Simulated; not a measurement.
# puckered SnSe monolayer: gap against applied field, fitted and tested on a withheld row

System: puckered SnSe monolayer, 2 Sn and 2 Se in the cell. Cell as run: a = 4.510, b = 4.263, c = 20.866 Å, angles 90.0, 90.0, 90.0°, 4 atoms. From the study “Puckered SnSe monolayer in a perpendicular field”.

Method: plane-wave DFT, PBE-D3(BJ), built-in PAW; response to a field along the normal, atoms held. Semilocal functionals give gaps that are too small, and excitons are not included. The field series itself is without spin-orbit coupling.

The smaller of the gaps on the path and on the k-mesh, counted as 0 under 0.03 eV.

The table, with one value held back:

```tsv
applied field (V/Å)	gap (eV)
-0.2	1.1376
-0.1	?
0	1.1383
0.1	1.1381
0.2	1.1376
0.35	1.1362
```

Q: What gap should the row at applied field = -0.1 V/Å hold? Fit a suitable law to the other rows.

**Law.** A field shifts band edges to first order where they sit on different layers and to second order through mixing, so the gap is fitted as a parabola in the field. In symbols, E_g = c0 + c1 F + c2 F², with gap in eV.

**Fit.** Least squares on 5 rows gives c0 = 1.13828, c1 = -3.6124e-6 and c2 = -0.017025.

```tsv
applied field (V/Å)	computed	fit	computed − fit
-0.2	1.1376	1.13760	0.00000
0	1.1383	1.13828	0.00002
0.1	1.1381	1.13811	-0.00001
0.2	1.1376	1.13760	0.00000
0.35	1.1362	1.13619	0.00001
```

The linear term is -3.6e-6 eV per V/Å and the quadratic one -0.017 eV per (V/Å)².

**Prediction.** At applied field = -0.1 V/Å the law predicts 1.13811 eV. The computed value is 1.1381 eV, within one unit of its last digit of the prediction. The row lies between fitted rows, so this is an interpolation. The miss is of the size of the rounding of the printed values.

Wall times in the study that this comes from, which may hold more runs than are used here (PBE-D3(BJ), SnSe, 4 atoms, k-mesh 10×10×1, cutoff 420 eV), all on 4 threads of Arm Neoverse V2, shared host:

| run | runs | wall time |
| --- | --- | --- |
| SCF, bands and DOS | 2 | 29 to 30 s each |
| SCF and bands | 4 | 23 to 24 s each |

[Logs are printed without paths, hosts, clocks, repeated set-up lines and the standing remarks that a program may print on its own settings, such as how far it seeks lower states.]

[Hosts, paths, dates, database ids (printed as entryN), source tags and the programs' standing remarks are cut or masked in the printed files.]

[Maps of the electrostatic potential energy from the program leave out the sawtooth potential of an applied field or a dipole correction, so their vacuum need not be flat; planar profiles and work functions include it.]
